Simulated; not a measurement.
### (KCl)2(PbTe)1 [001] superlattice, started as rocksalt type: phonons and vibrational spectra

Symmetry: I4/mmm, No. 139, tetragonal system. The conventional cell has a = 4.567 Å, b = 4.567 Å, c = 19.704 Å, α = 90.00°, β = 90.00°, γ = 90.00°. Nearest to Cl lie 5 K at 3.20 to 3.23 Å and 1 Pb at 3.24 Å. Nearest to K lie 5 Cl at 3.20 to 3.23 Å and 1 Te at 3.41 Å. Nearest to Pb lie 4 Te at 3.23 Å and 2 Cl at 3.24 Å. Te has 4 Pb at 3.23 Å and 2 K at 3.41 Å nearest. Farther neighbours and most contacts between anions are not listed.

```xyz
6
Lattice="3.2291 3.2291 0.0000 -3.2291 3.2291 0.0000 3.2291 0.0000 9.8520" Properties=species:S:1:pos:R:3 pbc="T T T"
Cl    0.0000    3.2291   -0.0418
Cl    3.2291    3.2291    3.3258
K     0.0000    0.0000    0.1216
K     0.0000    3.2291    3.1623
Pb    3.2291    3.2291    6.5680
Te    0.0000    3.2291    6.5680
```

- method: DFT PBE, scalar-relativistic, plane waves, PAW
- program: unnamed code
- settings of one run: cutoff 420 eV, 8×8×8 k-mesh, fixed occupations
- cost: 1 run, 26 min in all on 8 threads of Intel Xeon Platinum 8488C (Sapphire Rapids), shared host (the runs of this entry)
- notes: The structure was built from a prototype and need not be the compound’s stable phase. The program’s warnings: field response mesh resolution and symmetry narrowed by fft grid. With the field response the log warns that the k mesh is coarse for the force constants too, so the frequencies may not be converged. Spin-orbit coupling is left out, which can matter for the heavy elements here. The starting cell was built on a prototype and not taken from a measurement, so the phase need not exist. With the macroscopic field of the longitudinal modes the top of the zone-centre spectrum lies at 184 cm⁻¹, against 142 cm⁻¹ without it. These are harmonic frequencies at zero temperature: anharmonic shifts, linewidths and thermal expansion are left out.
- space group (within 0.01 Å): I4/mmm
- volume per atom: 34.2 Å³
- gap on the k-mesh: 1.19 eV
- highest optical mode at the zone centre (no LO-TO term): 142 cm⁻¹
- top of the zone-centre spectrum with the field: 184 cm⁻¹
- lowest optical zone-centre mode: -16.2 cm⁻¹
- mean high-frequency dielectric constant: 9.11
- largest Born charge (third of the trace): 5.27 e
- imaginary modes at Γ (the only wavevector solved): yes

A zone-centre mode is imaginary (16.2i cm⁻¹), so this structure is not a minimum of the energy. Without the field, the optical modes at Γ span -16 to 142 cm⁻¹ (negative means imaginary).

[Logs are printed without paths, hosts, clocks, repeated set-up lines and the standing remarks that a program may print on its own settings, such as how far it seeks lower states.]

[Hosts, paths, dates, database ids (printed as entryN), source tags and the programs' standing remarks are cut or masked in the printed files.]
